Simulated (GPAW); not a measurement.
# A Sn chain with a Ti atom bridging one bond: relaxation, then transmission at several levels

How well does a Sn chain with a Ti atom bridging one bond conduct once its atoms have relaxed, and how much do cheaper levels lose?

Method: GPAW LCAO, PAW setups; relaxation of the junction within the symmetry of its start, lead ends held, in the first sound run; inputs show where later runs differ, in GPAW 26.7.0.

## (1) The starting structure

The cell holds 13 atoms: 12 Sn and 1 Ti. Cell: a = 9.000 Å, b = 9.000 Å, c = 33.200 Å, α = 90.0°, β = 90.0°, γ = 90.0°. Regions: left lead, 6 atoms (6 Sn); channel, 1 atom (1 Ti); right lead, 6 atoms (6 Sn). Vacuum lies along a and b. The structure is stacked along c, and the current runs across the ab planes.

## (2) Relaxing the atoms

Transmission follows bond lengths closely, so the atoms between the held lead ends are relaxed first, within whatever symmetry the start has.

The input, run.py:

```python
import json
from ase import Atoms
from ase.constraints import FixAtoms
from ase.optimize import BFGS
from gpaw import GPAW, FermiDirac

device = Atoms(
    ['Sn', 'Sn', 'Sn', 'Sn', 'Sn', 'Sn', 'Ti', 'Sn', 'Sn', 'Sn', 'Sn', 'Sn', 'Sn'],
    positions=[
        [4.50000, 4.50000, 1.37500],
        [4.50000, 4.50000, 4.12500],
        [4.50000, 4.50000, 6.87500],
        [4.50000, 4.50000, 9.62500],
        [4.50000, 4.50000, 12.37500],
        [4.50000, 4.50000, 15.12500],
        [6.50263, 4.50000, 16.60000],
        [4.50000, 4.50000, 18.07500],
        [4.50000, 4.50000, 20.82500],
        [4.50000, 4.50000, 23.57500],
        [4.50000, 4.50000, 26.32500],
        [4.50000, 4.50000, 29.07500],
        [4.50000, 4.50000, 31.82500]],
    cell=[[9.0, 0.0, 0.0], [0.0, 9.0, 0.0], [0.0, 0.0, 33.2]],
    pbc=True)

device.set_constraint(FixAtoms([0, 1, 2, 3, 4, 8, 9, 10, 11, 12]))
device.calc = GPAW(mode='lcao', basis='dzp', xc='PBE', h=0.18,
                   kpts={'size': (1, 1, 3), 'gamma': True},
                   symmetry={'tolerance': 1e-3, 'extra_ids': [1, 1, 1, 1, 1, 0, 0, 0, 1, 1, 1, 1, 1]},
                   occupations=FermiDirac(0.1), maxiter=250,
                   mixer=dict(beta=0.1, nmaxold=8, weight=100.0),
                   convergence=dict(density=0.0001), txt='relax.txt')
path = []
opt = BFGS(device, maxstep=0.15)
opt.attach(lambda: path.append((device.get_potential_energy(), device.positions.tolist(), device.get_forces().tolist())))
relaxed = bool(opt.run(fmax=0.05, steps=50))
json.dump(dict(relaxed=relaxed, path=path, positions=device.positions.tolist(), moments=device.get_magnetic_moments().tolist(),
               forces=device.get_forces(apply_constraint=False).tolist()), open('result.json', 'w'))
```

Launch:

```bash
OMP_NUM_THREADS=1 OPENBLAS_NUM_THREADS=1 python run.py
```

Log:

```text
Step          Energy          fmax
BFGS:    0      -31.235372        1.961605
BFGS:    1      -31.320944        1.251237
BFGS:    2      -31.384966        0.263803
BFGS:    3      -31.389516        0.231752
BFGS:    4      -31.392187        0.228226
BFGS:    5      -31.396146        0.173875
BFGS:    6      -31.398484        0.175380
BFGS:    7      -31.399623        0.123433
BFGS:    8      -31.399952        0.093927
BFGS:    9      -31.400260        0.138499
BFGS:   10      -31.400875        0.163724
BFGS:   11      -31.347822        0.654873
BFGS:   12      -31.405942        0.153729
BFGS:   13      -31.410643        0.129583
BFGS:   14      -31.438546        0.200728
BFGS:   15      -31.462559        0.338653
[...]
BFGS:   20      -31.617192        0.415069
BFGS:   21      -31.658075        0.293981
BFGS:   22      -31.698671        0.145600
BFGS:   23      -31.710397        0.136924
BFGS:   24      -31.715133        0.200304
BFGS:   25      -31.716488        0.182473
BFGS:   26      -31.718094        0.114717
BFGS:   27      -31.718225        0.046308
```

Elapsed: 20 min, on 1 thread of Arm Neoverse V1, shared host; peak memory 1.5 GiB.

Step by step (22 of 28):

```tsv
step	energy less that of the first step (eV)	largest force (eV/Å)
1	0.0000	1.9616
2	-0.0809	1.2512
4	-0.1387	0.2318
5	-0.1398	0.2282
6	-0.1414	0.1739
7	-0.1432	0.1754
9	-0.1454	0.0939
10	-0.1469	0.1385
11	-0.1480	0.1637
13	-0.1552	0.1537
14	-0.1592	0.1296
15	-0.1844	0.2007
16	-0.2061	0.3387
18	-0.2626	0.4733
19	-0.2954	0.4936
20	-0.3310	0.4614
22	-0.4093	0.2940
23	-0.4580	0.1456
24	-0.4733	0.1369
25	-0.4798	0.2003
27	-0.4827	0.1147
28	-0.4820	0.0463
```

The atoms that moved most (Å):

```tsv
atom	dx	dy	dz	length
Ti7	-1.463	0.000	0.000	1.463
Sn8	-1.395	0.000	0.324	1.432
Sn6	-1.395	0.000	-0.324	1.432
```

The relaxation lowered the energy of the cell by 0.482 eV (energies extrapolated to zero smearing; the optimiser's log prints free energies). The largest force left on a free atom is 0.046 eV/Å.

## (3) GPAW, dzp

Localised orbitals split the wire into layers that couple to their neighbours alone, which is what the Green's function method needs; double zeta with polarisation is the usual level for numbers.

This step: GPAW LCAO, PAW setups; Landauer transmission from Green's functions with principal layers (ASE), zero bias (GPAW 26.7.0).

The input, run.py:

```python
import json
import numpy as np
from ase import Atoms
from ase.transport.calculators import TransportCalculator
from gpaw import GPAW, FermiDirac
from gpaw.lcao.tools import get_lcao_hamiltonian
from scipy.linalg import eigh

# The junction with lead layers at both ends, along the third cell vector
device = Atoms(
    ['Sn', 'Sn', 'Sn', 'Sn', 'Sn', 'Sn', 'Ti', 'Sn', 'Sn', 'Sn', 'Sn', 'Sn', 'Sn'],
    positions=[
        [4.50000, 4.50000, 1.37500],
        [4.50000, 4.50000, 4.12500],
        [4.50000, 4.50000, 6.87500],
        [4.50000, 4.50000, 9.62500],
        [4.50000, 4.50000, 12.37500],
        [3.10545, 4.50000, 14.80066],
        [5.04007, 4.50000, 16.60000],
        [3.10545, 4.50000, 18.39934],
        [4.50000, 4.50000, 20.82500],
        [4.50000, 4.50000, 23.57500],
        [4.50000, 4.50000, 26.32500],
        [4.50000, 4.50000, 29.07500],
        [4.50000, 4.50000, 31.82500]],
    cell=[[9.0, 0.0, 0.0], [0.0, 9.0, 0.0], [0.0, 0.0, 33.2]],
    pbc=True)

# One principal layer of the lead: the first 3 atoms of the device
lead = Atoms(
    ['Sn', 'Sn', 'Sn'],
    positions=[
        [4.50000, 4.50000, 1.37500],
        [4.50000, 4.50000, 4.12500],
        [4.50000, 4.50000, 6.87500]],
    cell=[[9.0, 0.0, 0.0], [0.0, 9.0, 0.0], [0.0, 0.0, 8.25]],
    pbc=True)

settings = dict(mode='lcao', basis='dzp', xc='PBE', h=0.2,
                occupations=FermiDirac(0.1), maxiter=250,
                mixer=dict(beta=0.1, nmaxold=8, weight=100.0),
                convergence=dict(density=0.0001))
energies = np.arange(-2, 2 + 1e-9, 0.025)
eta = 0.0001
n1, n2 = 1, 1
# k and -k transmit alike, so half of the mesh across the current serves
mesh = [(i, j) for i in range(n1) for j in range(n2) if (i, j) <= (-i % n1, -j % n2)]
weights = np.array([1 if (i, j) == (-i % n1, -j % n2) else 2 for i, j in mesh]) / (n1 * n2)

# [... helper functions left out ...]
fermi_lead = ground_state(lead, (1, 1, 14), 'lead.txt')
fermi_device = ground_state(device, (1, 1, 3), 'device.txt')
# [... loop over the mesh left out, but for ...]
        # Shift the lead onto the potential of the device's first layer
        shift = ((H[:, 0, 0] - H0[:, 0, 0]) / S0[0, 0]).real.mean()
# [...]
kT = 8.617333e-5 * 300
bias = [0.1, 0.2, 0.5, 1.0, 1.5, 2.0]
# [... integrals and printing left out ...]
```

Log:

```text
basis functions: device 305, principal layer 69
Fermi level: lead -2.9469 eV, device -2.7209 eV; lead shifted by 0.0129 eV
largest coupling past the next layer 3.84e-07 eV, largest misfit of the first layer 0.024 eV
  E-E_F (eV)   T (one spin)  [channel counts left out]
    -2.000    4.8284e-01
    -1.975    4.8811e-01
    -1.950    4.9365e-01
    -1.925    4.9950e-01
    -1.900    5.0570e-01
    -1.875    5.1227e-01
    -1.850    5.1926e-01
    -1.825    5.2673e-01
    -1.800    5.3475e-01
    -1.775    5.4340e-01
    -1.750    5.5279e-01
    -1.725    5.6306e-01
    -1.700    5.7439e-01
    -1.675    5.8702e-01
    -1.650    6.0129e-01
    -1.625    6.1768e-01
[...]
1.825    1.8427e+00
     1.850    1.8475e+00
     1.875    1.8491e+00
     1.900    1.8477e+00
     1.925    1.8433e+00
     1.950    1.8364e+00
     1.975    1.8274e+00
     2.000    1.8163e+00
conductance at 300 K: 1.5168 G0 a cell; thermopower 4.427 uV/K
current from the zero-bias T(E) at 0.1 V: 11.758 uA
current from the zero-bias T(E) at 0.2 V: 23.549 uA
current from the zero-bias T(E) at 0.5 V: 59.399 uA
current from the zero-bias T(E) at 1.0 V: 121.99 uA
current from the zero-bias T(E) at 1.5 V: 189.94 uA
current from the zero-bias T(E) at 2.0 V: 241.64 uA
```

Run time: 69 s. Hardware: 1 thread; peak memory 1.1 GiB.

This step gave:

```yaml
conductance: 1.517 G₀
thermopower: 4.427 μV/K
largest_coupling_past_the_next_principal_layer: 3.84e-7 eV
largest_misfit_of_the_first_principal_layer: 0.02385 eV
shift_that_aligns_the_lead: 0.01291 eV
basis_functions_of_the_junction: 305
basis_functions_of_a_principal_layer: 69
transmission_at_the_fermi_level_one_spin: 1.515
```

One spin. The transmission, zone mean by energy, zero at the Fermi level:

energy (eV), transmission, zone mean and a bar from the least value:
```
   -2.000       0.48 ##
   -1.800       0.53 ###
   -1.600       0.64 ####
   -1.425       0.98 ########
   -1.400       0.34 
   -1.200       0.49 ##
   -1.000       0.63 ####
   -0.800       0.76 #####
   -0.725       2.25 ########################
   -0.600       2.06 ######################
   -0.400       1.82 ###################
   -0.200       1.70 #################
    0.000       1.51 ###############
    0.200       1.39 #############
    0.400       1.43 ##############
    0.600       1.44 ##############
    0.800       1.57 ################
    1.000       1.96 #####################
    1.200       2.18 ########################
    1.400       2.30 #########################
    1.600       2.55 ############################
    1.650       2.69 ##############################
    1.800       1.84 ###################
    2.000       1.82 ###################
```

Not self-consistent under bias; the bias window is split evenly. The current through one cell, from the zero-bias transmission by bias:

```tsv
bias (V)	current through one cell, from the zero-bias transmission (μA)
0.100	11.8
0.200	23.5
0.500	59.4
1.000	122
1.500	190
2.000	242
```

Table of transmission of the three most open eigenchannels by energy, zero at the Fermi level:

```tsv
energy (eV)	channel 1	channel 2	channel 3
-2.000	0.483	0	0
-1.900	0.506	0	0
-1.800	0.535	0	0
-1.700	0.574	0	0
-1.600	0.637	0	0
-1.500	0.774	0	0
-1.400	0.338	0	0
-1.300	0.343	0	0
-1.200	0.493	0	0
-1.100	0.572	0	0
-1.000	0.634	1.1e-12	0
-0.900	0.693	1.9e-10	8.4e-11
-0.800	0.762	1.3e-5	5.4e-6
-0.700	0.940	0.872	0.419
-0.600	0.914	0.815	0.329
-0.500	0.946	0.700	0.256
-0.400	0.969	0.650	0.198
-0.300	0.983	0.641	0.142
-0.200	0.990	0.630	0.0818
-0.100	0.994	0.591	0.0299
0.000	0.996	0.517	0.00207
0.100	0.998	0.428	0.00659
0.200	0.999	0.354	0.0382
0.300	0.996	0.314	0.0847
0.400	0.985	0.314	0.131
0.500	0.937	0.362	0.156
0.600	0.856	0.462	0.124
0.700	0.798	0.611	0.0369
0.800	0.801	0.772	7.6e-4
0.900	0.896	0.841	0.0429
1.000	0.964	0.891	0.107
1.100	0.991	0.937	0.165
1.200	0.998	0.972	0.213
1.300	0.998	0.993	0.256
1.400	0.999	0.998	0.303
1.500	0.998	0.994	0.379
1.600	0.999	0.995	0.552
1.700	0.998	0.821	0.431
1.800	0.992	0.835	0.00899
1.900	0.978	0.805	0.0643
2.000	0.953	0.769	0.0940
```

Couplings past the next layer reach 3.8e-7 eV, small enough to drop; the matrix elements of the cell's first layer differ from the bulk lead's by up to 0.024 eV. That layer keeps its own values in the calculation, and only beyond it is the lead taken as perfect. The Fermi levels of lead and junction count from different zeros of potential, one for each periodic cell; with both set to zero, the small remaining shift is what aligns them. By hand: G = 1.517 × 77.48 μS = 118 μS, a resistance of 8.51 kΩ; at 0.1 V a linear junction would pass 11.8 μA, and the integral over the bias window gives 11.8 μA. Mott's formula, S = -(π²/3)(k_B²T/e) d ln T/dE, has the prefactor 7.33 μV/K·eV at 300 K; T = 1.539 at -0.025 eV and 1.491 at 0.025 eV give a slope of -0.634 per eV and S = 4.64 μV/K, beside 4.43 μV/K from the thermal integral, which interpolates the same grid.

## (4) GPAW, szp: basis = "szp(dzp)"

One radial function a shell plus polarisation makes the matrices smaller; the question is what that costs.

run.py: that of step 3 with these lines changed.

```diff
@@ -38,3 +38,3 @@
 
-settings = dict(mode='lcao', basis='dzp', xc='PBE', h=0.2,
+settings = dict(mode='lcao', basis='szp(dzp)', xc='PBE', h=0.2,
                 occupations=FermiDirac(0.1), maxiter=250,
```

Log:

```text
basis functions: device 184, principal layer 42
Fermi level: lead -3.2113 eV, device -2.9334 eV; lead shifted by 0.0173 eV
largest coupling past the next layer 3.63e-07 eV, largest misfit of the first layer 0.026 eV
  E-E_F (eV)   T (one spin)  [channel counts left out]
    -2.000    5.4003e-01
    -1.975    5.4468e-01
    -1.950    5.4961e-01
    -1.925    5.5483e-01
    -1.900    5.6038e-01
    -1.875    5.6629e-01
    -1.850    5.7261e-01
    -1.825    5.7939e-01
    -1.800    5.8671e-01
    -1.775    5.9462e-01
    -1.750    6.0325e-01
    -1.725    6.1271e-01
    -1.700    6.2319e-01
    -1.675    6.3490e-01
    -1.650    6.4817e-01
    -1.625    6.6344e-01
[...]
1.825    2.7654e+00
     1.850    2.6387e+00
     1.875    2.3813e+00
     1.900    2.1145e+00
     1.925    1.9317e+00
     1.950    1.8305e+00
     1.975    1.7783e+00
     2.000    1.7508e+00
conductance at 300 K: 1.5273 G0 a cell; thermopower 4.545 uV/K
current from the zero-bias T(E) at 0.1 V: 11.837 uA
current from the zero-bias T(E) at 0.2 V: 23.693 uA
current from the zero-bias T(E) at 0.5 V: 59.564 uA
current from the zero-bias T(E) at 1.0 V: 121.62 uA
current from the zero-bias T(E) at 1.5 V: 187.74 uA
current from the zero-bias T(E) at 2.0 V: 237.38 uA
```

Wall time 48 s (1 thread); peak memory 1.1 GiB.

This step gave:

* conductance: 1.527 G₀
* thermopower: 4.545 μV/K
* largest coupling past the next principal layer: 3.63e-7 eV
* largest misfit of the first principal layer: 0.02581 eV
* shift that aligns the lead: 0.01734 eV
* basis functions of the junction: 184
* basis functions of a principal layer: 42
* transmission at the Fermi level (one spin): 1.526

One spin. Transmission, zone mean against energy, zero at the Fermi level:

```tsv
energy (eV)	transmission, zone mean
-2.000	0.540
-1.900	0.560
-1.800	0.587
-1.700	0.623
-1.600	0.681
-1.500	0.811
-1.450	0.962
-1.400	0.211
-1.300	0.401
-1.200	0.542
-1.100	0.615
-1.000	0.672
-0.900	0.724
-0.800	0.787
-0.700	2.12
-0.600	2.01
-0.500	1.88
-0.400	1.80
-0.300	1.76
-0.200	1.71
-0.100	1.63
0.000	1.53
0.100	1.44
0.200	1.39
0.300	1.38
0.400	1.42
0.500	1.45
0.600	1.46
0.700	1.47
0.800	1.56
0.900	1.75
1.000	1.93
1.100	2.07
1.200	2.17
1.300	2.24
1.400	2.29
1.500	2.34
1.600	2.40
1.700	2.52
1.800	2.76
1.825	2.77
1.900	2.11
2.000	1.75
```

Not self-consistent under bias; the bias window is split evenly. Table of current through one cell, from the zero-bias transmission by bias:

```tsv
bias (V)	current through one cell, from the zero-bias transmission (μA)
0.100	11.8
0.200	23.7
0.500	59.6
1.000	122
1.500	188
2.000	237
```

Table of transmission of the three most open eigenchannels by energy, zero at the Fermi level:

```tsv
energy (eV)	channel 1	channel 2	channel 3
-2.000	0.540	0	0
-1.800	0.587	0	0
-1.600	0.681	0	0
-1.400	0.211	0	0
-1.200	0.542	0	0
-1.000	0.672	0	0
-0.800	0.787	1.4e-7	1.0e-7
-0.600	0.923	0.815	0.274
-0.400	0.972	0.662	0.167
-0.200	0.991	0.648	0.0672
0.000	0.997	0.529	6.6e-4
0.200	0.999	0.341	0.0450
0.400	0.993	0.277	0.151
0.600	0.881	0.408	0.173
0.800	0.813	0.739	0.00581
1.000	0.961	0.893	0.0774
1.200	0.998	0.971	0.199
1.400	0.999	0.997	0.296
1.600	0.998	0.977	0.425
1.800	0.997	0.995	0.771
2.000	0.963	0.786	0.00155
```

The conductance, 1.53 G₀, lies 0.7 % above that of the dzp run.

## (5) GPAW, sz: basis = "sz(dzp)"

The minimal basis is the cheapest rung: no second zeta and no polarisation.

run.py: that of step 4 with these lines changed.

```diff
@@ -38,3 +38,3 @@
 
-settings = dict(mode='lcao', basis='szp(dzp)', xc='PBE', h=0.2,
+settings = dict(mode='lcao', basis='sz(dzp)', xc='PBE', h=0.2,
                 occupations=FermiDirac(0.1), maxiter=250,
```

Log:

```text
basis functions: device 121, principal layer 27
Fermi level: lead -3.0929 eV, device -2.8371 eV; lead shifted by 0.0187 eV
largest coupling past the next layer 4.07e-07 eV, largest misfit of the first layer 0.029 eV
  E-E_F (eV)   T (one spin)  [channel counts left out]
    -2.000    5.5928e-01
    -1.975    5.6457e-01
    -1.950    5.7023e-01
[...]
1.975    1.7844e+00
     2.000    1.7666e+00
conductance at 300 K: 1.4957 G0 a cell; thermopower 5.28 uV/K
current from the zero-bias T(E) at 0.1 V: 11.592 uA
current from the zero-bias T(E) at 0.2 V: 23.206 uA
current from the zero-bias T(E) at 0.5 V: 58.362 uA
current from the zero-bias T(E) at 1.0 V: 119.02 uA
current from the zero-bias T(E) at 1.5 V: 185.86 uA
current from the zero-bias T(E) at 2.0 V: 243.4 uA
```

Run time: 36 s. Hardware: 1 thread; peak memory 1 GiB.

Numbers from this step:

```
conductance                                    : 1.496 G₀
thermopower                                    : 5.280 μV/K
largest coupling past the next principal layer : 4.07e-7 eV
largest misfit of the first principal layer    : 0.02852 eV
shift that aligns the lead                     : 0.01868 eV
basis functions of the junction                : 121
basis functions of a principal layer           : 27
transmission at the Fermi level (one spin)     : 1.494
```

The conductance, 1.50 G₀, lies 1.4 % below that of the dzp run.

## (6) RPBE in the dzp basis: xc = "RPBE"

Back in the dzp basis, the functional changes from PBE to RPBE, to set the spread between functionals beside that between bases.

run.py: that of step 5 with these lines changed.

```diff
@@ -38,3 +38,3 @@
 
-settings = dict(mode='lcao', basis='sz(dzp)', xc='PBE', h=0.2,
+settings = dict(mode='lcao', basis='dzp', xc='RPBE', h=0.2,
                 occupations=FermiDirac(0.1), maxiter=250,
```

Log:

```text
basis functions: device 305, principal layer 69
Fermi level: lead -2.8478 eV, device -2.6180 eV; lead shifted by 0.0155 eV
largest coupling past the next layer 3.81e-07 eV, largest misfit of the first layer 0.025 eV
  E-E_F (eV)   T (one spin)  [channel counts left out]
    -2.000    4.7810e-01
    -1.975    4.8319e-01
    -1.950    4.8856e-01
[...]
1.975    1.8237e+00
     2.000    1.8110e+00
conductance at 300 K: 1.5107 G0 a cell; thermopower 4.205 uV/K
current from the zero-bias T(E) at 0.1 V: 11.711 uA
current from the zero-bias T(E) at 0.2 V: 23.458 uA
current from the zero-bias T(E) at 0.5 V: 59.209 uA
current from the zero-bias T(E) at 1.0 V: 121.73 uA
current from the zero-bias T(E) at 1.5 V: 189.94 uA
current from the zero-bias T(E) at 2.0 V: 241.21 uA
```

Wall time 71 s (1 thread); peak memory 1.1 GiB.

This step gave:

```yaml
conductance: 1.511 G₀
thermopower: 4.205 μV/K
largest_coupling_past_the_next_principal_layer: 3.81e-7 eV
largest_misfit_of_the_first_principal_layer: 0.02473 eV
shift_that_aligns_the_lead: 0.01548 eV
basis_functions_of_the_junction: 305
basis_functions_of_a_principal_layer: 69
transmission_at_the_fermi_level_one_spin: 1.509
```

The conductance, 1.51 G₀, lies 0.4 % below that of the dzp run.

[end of part 1 of 2]

[Logs are printed without paths, hosts, clocks, repeated set-up lines and the standing remarks that a program may print on its own settings, such as how far it seeks lower states.]

[Hosts, paths, dates, database ids (printed as entryN), source tags and the programs' standing remarks are cut or masked in the printed files.]
